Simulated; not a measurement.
# Barriers and T(E) in Si/CaF2/CoSi2, part 4 of 6

Is Si/CaF2/CoSi2 a contact for electrons or for holes? The semiconductor is Si diamond(111), undoped, with its far face capped by hydrogen, and the metal is CoSi2 fluorite(111), with CaF2 fluorite(111) between them (whole trilayers). After relaxation the nearest pair at the metal is Si–F at 3.82 Å, at a slant, too long for a bond. The common net has a side of 3.882 Å, which strains the semiconductor by +0.4 %, the layer between by -0.4 % and the metal by +2.4 %, against typed lattice constants near PBE's. The first steps treat the bulk crystals alone.

PBE DFT, plane waves, PAW files (the session's first sound run).

So far. Step 4 (Relaxing the interfaces): The largest force component on a free atom ends at 0.012 eV/Å. At one or more of this run's solves the program warned of density in the dipole ramp over its bound, where dipole, forces and levels can be off.

### 5. T(E) from the semiconductor into the metal, atomic planes in the barrier 6, gap between the electrodes 10.87 Å

This step: PBE DFT, plane waves, PAW files; ballistic transmission by layer matching between semi-infinite leads.

System of this step: Si/CaF2/CoSi2. The cell holds 54 atoms: 38 Si, 4 F, 2 Ca, 9 Co and 1 H. Its edges and angles: a = 3.882 Å, b = 3.882 Å, c = 95.103 Å, α = 90.0°, β = 90.0°, γ = 120.0°. Regions: left electrode, 20 atoms (20 Si); barrier, 6 atoms (4 F and 2 Ca); right electrode, 27 atoms (18 Si and 9 Co). Vacuum lies along c.

The semiconductor is one lead and the metal the other. The lead's open channels mark its band edges against the Fermi level.

input.yaml reads:

```yaml
crystal:
  lattice:
    - [3.882, 0.0, 0.0]
    - [-1.941, 3.3619106175, 0.0]
    - [0.0, 0.0, 95.102785746]
  atoms:
    - { symbol: Si, position: [0.66666667, 0.33333333, 0.162981556] }
    - { symbol: Si, position: [0.0, 0.0, 0.171228631] }
    - { symbol: Si, position: [0.0, 0.0, 0.1961404178] }
    - { symbol: Si, position: [0.33333333, 0.66666667, 0.2043874928] }
    - { symbol: Si, position: [0.33333333, 0.66666667, 0.2292992797] }
    - { symbol: Si, position: [0.66666667, 0.33333333, 0.2375463547] }
    - { symbol: Si, position: [0.66666667, 0.33333333, 0.2624581415] }
    - { symbol: Si, position: [0.0, 0.0, 0.2707052165] }
    - { symbol: Si, position: [0.0, 0.0, 0.2956170033] }
    - { symbol: Si, position: [0.33333333, 0.66666667, 0.3038640783] }
    - { symbol: Si, position: [0.33333333, 0.66666667, 0.3287758652] }
    - { symbol: Si, position: [0.66666667, 0.33333333, 0.3370229402] }
    - { symbol: Si, position: [0.66666667, 0.33333333, 0.361934727] }
    - { symbol: Si, position: [0.0, 0.0, 0.370181802] }
    - { symbol: Si, position: [0.0, 0.0, 0.3950935889] }
    - { symbol: Si, position: [0.33333333, 0.66666667, 0.4033406638] }
    - { symbol: Si, position: [0.33333333, 0.66666667, 0.4282524507] }
    - { symbol: Si, position: [0.66666667, 0.33333333, 0.4364995257] }
    - { symbol: Si, position: [0.66666667, 0.33333333, 0.4615916203] }
    - { symbol: Si, position: [0.0, 0.0, 0.4683282603] }
    - { symbol: F, position: [0.33333333, 0.66666667, 0.4994889903] }
    - { symbol: Ca, position: [0.66666667, 0.33333333, 0.5082962702] }
    - { symbol: F, position: [0.0, 0.0, 0.5166086204] }
    - { symbol: F, position: [0.66666667, 0.33333333, 0.5331270984] }
    - { symbol: Ca, position: [0.0, 0.0, 0.5417183166] }
    - { symbol: F, position: [0.33333333, 0.66666667, 0.5500216877] }
    - { symbol: Si, position: [0.66666667, 0.33333333, 0.5825924306] }
    - { symbol: Co, position: [0.0, 0.0, 0.5888597966] }
    - { symbol: Si, position: [0.33333333, 0.66666667, 0.596547059] }
    - { symbol: Si, position: [0.0, 0.0, 0.613275257] }
    - { symbol: Co, position: [0.33333333, 0.66666667, 0.6209263951] }
    - { symbol: Si, position: [0.66666667, 0.33333333, 0.6285775332] }
    - { symbol: Si, position: [0.33333333, 0.66666667, 0.6453057312] }
    - { symbol: Co, position: [0.66666667, 0.33333333, 0.6529568693] }
    - { symbol: Si, position: [0.0, 0.0, 0.6606080074] }
    - { symbol: Si, position: [0.66666667, 0.33333333, 0.6773362054] }
    - { symbol: Co, position: [0.0, 0.0, 0.6849873435] }
    - { symbol: Si, position: [0.33333333, 0.66666667, 0.6926384816] }
    - { symbol: Si, position: [0.0, 0.0, 0.7093666797] }
    - { symbol: Co, position: [0.33333333, 0.66666667, 0.7170178177] }
    - { symbol: Si, position: [0.66666667, 0.33333333, 0.7246689558] }
    - { symbol: Si, position: [0.33333333, 0.66666667, 0.7413971539] }
    - { symbol: Co, position: [0.66666667, 0.33333333, 0.7490482919] }
    - { symbol: Si, position: [0.0, 0.0, 0.75669943] }
    - { symbol: Si, position: [0.66666667, 0.33333333, 0.7734276281] }
    - { symbol: Co, position: [0.0, 0.0, 0.7810787662] }
    - { symbol: Si, position: [0.33333333, 0.66666667, 0.7887299042] }
    - { symbol: Si, position: [0.0, 0.0, 0.8054581023] }
    - { symbol: Co, position: [0.33333333, 0.66666667, 0.8131092404] }
    - { symbol: Si, position: [0.66666667, 0.33333333, 0.8207603784] }
    - { symbol: Si, position: [0.33333333, 0.66666667, 0.8374885765] }
    - { symbol: Co, position: [0.66666667, 0.33333333, 0.8451397146] }
    - { symbol: Si, position: [0.0, 0.0, 0.8527908527] }
    - { symbol: H, position: [0.66666667, 0.33333333, 0.1472091473] }
kpoints:
  mp_grid: { grid: [8, 8, 1] }
scf:
  occupations: { method: fermi_dirac, width: 0.1 }
  max_iter: 150
hamiltonian:
  xc: pbe
efield:
  axis: 3
  dipole_correction: true
output:
  transmission:
    kmesh: [12, 12]
    e_range: [-2.5, 2.5]
    de: 0.05
    leads: [[8, 10], [39, 42]]
  dos: { projected: true, e_range: [-6, 5], de: 0.05 }
  write_potential: true
  write_density: true
  volumetric_format: npy
  elf: true
```

Command:

```bash
$ dft run input.yaml --threads 8 --pin off --max-ram 24576MiB --backend cpu --events-out ev --progress --plain --runs-dir out
```

Numbers of over 12 decimals in the logs are rounded to 6 here.

The program printed:

```text
[...]
Crystal: 54 atoms, lattice volume = 1241.180 Å³
Basis set: ecut = 420 eV, 24545 PW (Γ)
Bands: 231, of which v1, the nominal top of the filled ones, is band 177 counted from 1 (176 counted from 0)
Symmetry: 6 space group operations
[...]
k-points: 10 of 64 (time reversal used)
[...]
SCF iter   1: F=—  HF=-77200.027179 eV  |F-HF|=—  |Δ(HF+E_count)|=         —  Δρ=7.20e-3  dr2=1.28e1  ethr=1.77e-3  p=-0.066 e·Å  D=-9.58e-3 V/Å  ΔV_dip=0.91 eV  dr2_dipole=7.99e-2  V_vac-E_F(+/−)=4.66/3.75 eV  ⟨swp⟩=8.5  Hψ=12222  notcnv=0  defer=123
[...]
SCF iter  22: F=-77199.898158 eV  HF=-77199.898158 eV  |F-HF|=2.61e-8  |Δ(HF+E_count)|=   6.21e-9  Δρ=6.63e-7  dr2=3.72e-8  ethr=2.82e-11  p=-0.044 e·Å  D=-6.38e-3 V/Å  ΔV_dip=0.61 eV  dr2_dipole=1.99e-9  V_vac-E_F(+/−)=4.95/4.35 eV  ⟨swp⟩=17.9  Hψ=8817  notcnv=0
SCF 1 converged in 22 iterations: F = -77199.898158 eV  dr2 = 3.72e-8
[...]
transmission: 144 of 1368 steps passed
transmission: 276 of 1368 steps passed
[...]
transmission: 1368 of 1368 steps passed
WARN: The output density's exchange-correlation potential varies sharply where the density is thin. Do not read a vacuum level from v_tot or v_xc, or from such a field of the output density. On a cell that repeats whose density bears no net charge and no dipole along the vacuum's axis use v_es (v_loc + v_h of the components); under efield.dipole_correction with no amplitude use v_es + v_field, which holds any externa [...]
SCF converged after 22 iterations
Free energy (F): -77199.898158 eV
[...]
Internal energy: -77199.418989 eV  (E = F + TS)
E sigma→0 (E₀):  -77199.658574 eV
Entropy (-TS):   -0.479168 eV (-8.873 meV/atom)
Fermi energy:    4.611300 eV
Dipole field:    D = -0.006355 V/Å  (p = -0.043590 e·Å, saw-weighted, corrected)
Work function:   Φ+ = 4.9517 eV   Φ− = 4.3473 eV
[...]
--- Band table (eV; the first three rows and the last of 10) ---
  k-point 0: bands = [... 173 lower, 5.7758, 5.8381, 5.8381, 5.8795, 5.9094, 6.0125, 6.1013, 6.1667, ... 50 higher]
  k-point 1: bands = [... 173 lower, 5.3392, 5.4372, 5.7481, 5.7678, 5.9571, 6.0370, 6.0900, 6.1697, ... 50 higher]
  k-point 2: bands = [... 173 lower, 4.5448, 4.7246, 4.7265, 4.8421, 5.1429, 5.3118, 5.4161, 5.5133, ... 50 higher]
  k-point 9: bands = [... 173 lower, 3.9128, 4.0371, 4.1312, 4.1641, 4.1813, 4.1988, 4.4031, 4.6938, ... 50 higher]
--- Transmission ---
  basis      : 121 plane waves across, 72 finite elements along
  points     : 19, standing for a mesh of 12 x 12
  energies   : 101 from -2.500000 to 2.500000 eV about the Fermi level, 0.050000 eV apart; the leads are filled to 0.000000 eV, and channels, transmission and decay are at 0.000000 eV
  crystal 0  : Si2, at the sites [8, 10], period 3.1535 Å, over 28.38 Å; its Hamiltonian steps by up to 0.7 meV
    offset         : up to 0.0000 Å between an atom of the period and one for which it stands
    channels       : 0.000000e0 a spin
    conductance    : none, the energies end too early or step too widely for 300 K: set another output.transmission.e_range or a lower de, or, where they end at an eighth of basis.ecutwfc, a higher one
    slowest decay  : 0.0801 /Å at (0.0000, 0.0000)
  crystal 1  : Si2Co1, at the sites [39, 42], period 3.0462 Å, over 26.40 Å; its Hamiltonian steps by up to 11.0 meV
[...]
channels       : 1.270833e0 a spin
[...]
slowest decay  : 0.0350 /Å at (0.4167, 0.0833)
  junction   : crystal 0 to crystal 1, 29.69 to 66.67 Å
    transmission   : 0.000000e0 a spin
[...]
```

It took 4.7 min on 8 threads of Arm Neoverse V2, shared host; peak memory 10 GiB.

The column dr2 measures how far the density is from self-consistency, as an energy; F and HF (Harris–Foulkes) agree once it is small.

Numbers from this step:

```yaml
free_energy: -77199.8982 eV
fermi_energy: 4.611 eV
level_to_which_the_leads_are_filled: 0 eV from the Fermi level
transmission_at_the_fermi_level_a_spin_zone_mean: 0
channels_of_the_lower_lead: 0
channels_of_the_upper_lead: 1.271
potential_step_in_the_lower_lead: 0.7 meV
potential_step_in_the_upper_lead: 11 meV
work_function_upper_face: 4.952 eV
work_function_lower_face: 4.347 eV
dipole_along_the_normal: -0.04359 e·Å
dipole_field: -0.006355 V/Å
```

One spin. Transmission, zone mean against energy, zero at the Fermi level:

```tsv
energy (eV)	transmission, zone mean
-2.50	1.3e-5
-2.35	3.1e-5
-2.30	4.9e-5
-2.25	2.4e-5
-2.10	9.5e-6
-1.95	3.7e-6
-1.80	3.3e-6
-1.70	4.3e-6
-1.55	2.4e-6
-1.45	4.6e-5
-1.40	2.0e-6
-1.30	1.8e-6
-1.15	1.9e-6
-1.00	1.8e-6
-0.90	2.0e-6
-0.75	2.0e-6
-0.60	1.5e-6
-0.45	9.9e-7
-0.35	1.5e-7
-0.20	0
-0.05	0
0.00	0
0.05	0
0.20	0
0.35	0
0.45	1.7e-8
0.60	3.2e-8
0.75	1.9e-8
0.90	1.1e-7
1.00	1.6e-7
1.15	1.5e-7
1.30	3.8e-6
1.40	4.4e-6
1.55	1.4e-5
1.70	2.1e-5
1.80	1.6e-5
1.95	1.9e-5
2.10	2.9e-5
2.25	1.5e-4
2.35	5.9e-5
2.45	8.5e-5
2.50	7.1e-5
```

One spin. Open channels, zone mean against energy, zero at the Fermi level:

```tsv
energy (eV)	lower lead	upper lead
-2.400	1.76	1.15
-2.200	1.55	1.44
-2.000	1.59	1.55
-1.800	1.30	2.03
-1.600	1.34	1.75
-1.400	0.938	1.36
-1.200	0.604	1.67
-1.000	0.562	1.63
-0.800	0.312	1.67
-0.600	0.146	1.96
-0.400	0.0625	1.75
-0.200	0	1.62
0.000	0	1.27
0.200	0	1.27
0.400	0.0417	0.986
0.600	0.208	0.944
0.800	0.375	0.722
1.000	0.75	0.597
1.200	0.903	0.597
1.400	1.19	0.569
1.600	1.53	0.882
1.800	1.99	1.09
2.000	2.15	1.17
2.200	2.36	1.54
2.400	1.91	1.83
```

Projected DOS an atom over height of the atomic layer and energy from the Fermi level. Layers: H Si Si Si Si Si Si Si Si Si Si Si Si Si Si Si Si Si Si Si Si F Ca F F Ca F Si Co Si Si Co Si Si Co Si Si Co Si Si Co Si Si Co Si Si Co Si Si Co Si Si Co Si; projections on atoms miss part of the total, and the computed bands can run out at the top of the range; a column is the mean of 4 neighbouring layers, the last of those left over.

Ten even steps from '_' (0.00 states/eV) to '@' (2.54 states/eV), each cell a mean:
```
__........__________________
..........____..............
........::____..::::..::::..
::::--::::____..............
..........______..____......
::::::::::____....::::::....
..::::::..____..............
__......__________________::
__________________________..
______________..............
__________..__::....::....==
______________----::==::::==
__........____##----**----@@
..::::::::____%%====%%====##
::::::::::____==::::--::::==
::::::::--____::::::::::::--
::::::::::::==::::::::::::::
..::::::::%%##------==----::
::....::..====..::....::....
__________====............__
__________----__________..__
________________....__....__
```
Columns: height of the atomic layer (Å) from 16.1 to 80.7 (not evenly spaced); rows upwards: energy from the Fermi level (eV) from -6 to 5.

Valence density in the ca plane at fractional y = 0.333, with atoms of Si and Ca and F and Co and H within 0.2 Å of it. It is the smooth field of the valence electrons, not physical close to the nuclei.

Ten steps, logarithmic in the rise over the least value, from '0' (0 e/Å³) to '9' (33 e/Å³), each cell a mean:
```
01110000110000000000111111000011111111112111
24431012432000000001111110000001111111245421
35653114764100000001100110000001100112489731
35653115774100000001100110000001100112489731
24542012442000000001111110000001111111256421
01210000110000000000111111000011111111122111
00000000000000000000011111101111111001111111
00000000000000000000001111111111110000111110
00000000000110000000001111111111110000111110
00000000000000000000011111111111111001111110
```
Columns run along c (16.0 Å, from fractional 0.50 to 0.67 of the cell), rows up along a (3.9 Å). Atoms in or near the plane, at fractional coordinates: Ca at (0.51, 0.67), F at (0.53, 0.67), Si at (0.58, 0.67), Si at (0.63, 0.67), Co at (0.65, 0.67).

ELF in the ca plane at fractional y = 0.333, with atoms of Si and Ca and F and Co and H within 0.2 Å of it. It is the smooth field of the valence electrons, not physical close to the nuclei.

Ten even steps from '0' (0.01) to '9' (0.94), each cell a mean:
```
54311247887555568887420000013310014420000000
11000146765678755776410000378861168874100002
00000135433599843345310001798883287687300003
00000134333599843245310002798883287687300003
11000146754688754676310000489871168885100002
54211147887655668887420000024410025531000000
87532247886422357877530001100000000000001100
99743345664100135666530013310023200000012200
99743345654100134556530013310023200001012200
98532346876311357776530001100011000000001100
```
Columns run along c (16.0 Å, from fractional 0.40 to 0.57 of the cell), rows up along a (3.9 Å). Atoms in or near the plane, at fractional coordinates: Si at (0.44, 0.67), Si at (0.46, 0.67), Ca at (0.51, 0.67), F at (0.53, 0.67).

Electrostatic potential energy in the ca plane at fractional y = 0.333, with atoms of Si and Ca and F and Co and H within 0.2 Å of it. With pseudopotentials it is smooth inside the atoms' cores, unlike the true potential.

Values in eV, 6 rows by 16 columns, each cell a mean:
```
  6  -7  -2   0  -9   6   8   5 -11   0   6   4   7   9   7  -8
  4 -39 -25 -20 -43   2   8  -1 -46 -17 -13 -17   8   9   3 -43
  4 -32 -19 -15 -36   3   8   0 -38 -12  -7 -11   8   9   4 -35
  6   0   3   4  -1   6   8   6  -2   4   8   6   7   9   8   0
  4   3   7   7   3   5   9   9   8   8   7   3   4   9   9   7
  5   4   7   7   3   5   9   8   6   7   8   3   5   9   9   6
```
Columns run along c (16.0 Å, from fractional 0.42 to 0.59 of the cell; values clipped at the 3rd and 97th percentile), rows up along a (3.9 Å). Atoms in or near the plane, at fractional coordinates: Si at (0.44, 0.67), Si at (0.46, 0.67), Ca at (0.51, 0.67), F at (0.53, 0.67), Si at (0.58, 0.67).

The semiconductor's channels close between -0.30 and +0.35 eV. In the worse lead the potential repeats within 11 meV, which the program lets pass.

(Continued in part 5 of 6.)

[Logs are printed without paths, hosts, clocks, repeated set-up lines and the standing remarks that a program may print on its own settings, such as how far it seeks lower states.]

[Hosts, paths, dates, database ids (printed as entryN), source tags and the programs' standing remarks are cut or masked in the printed files.]
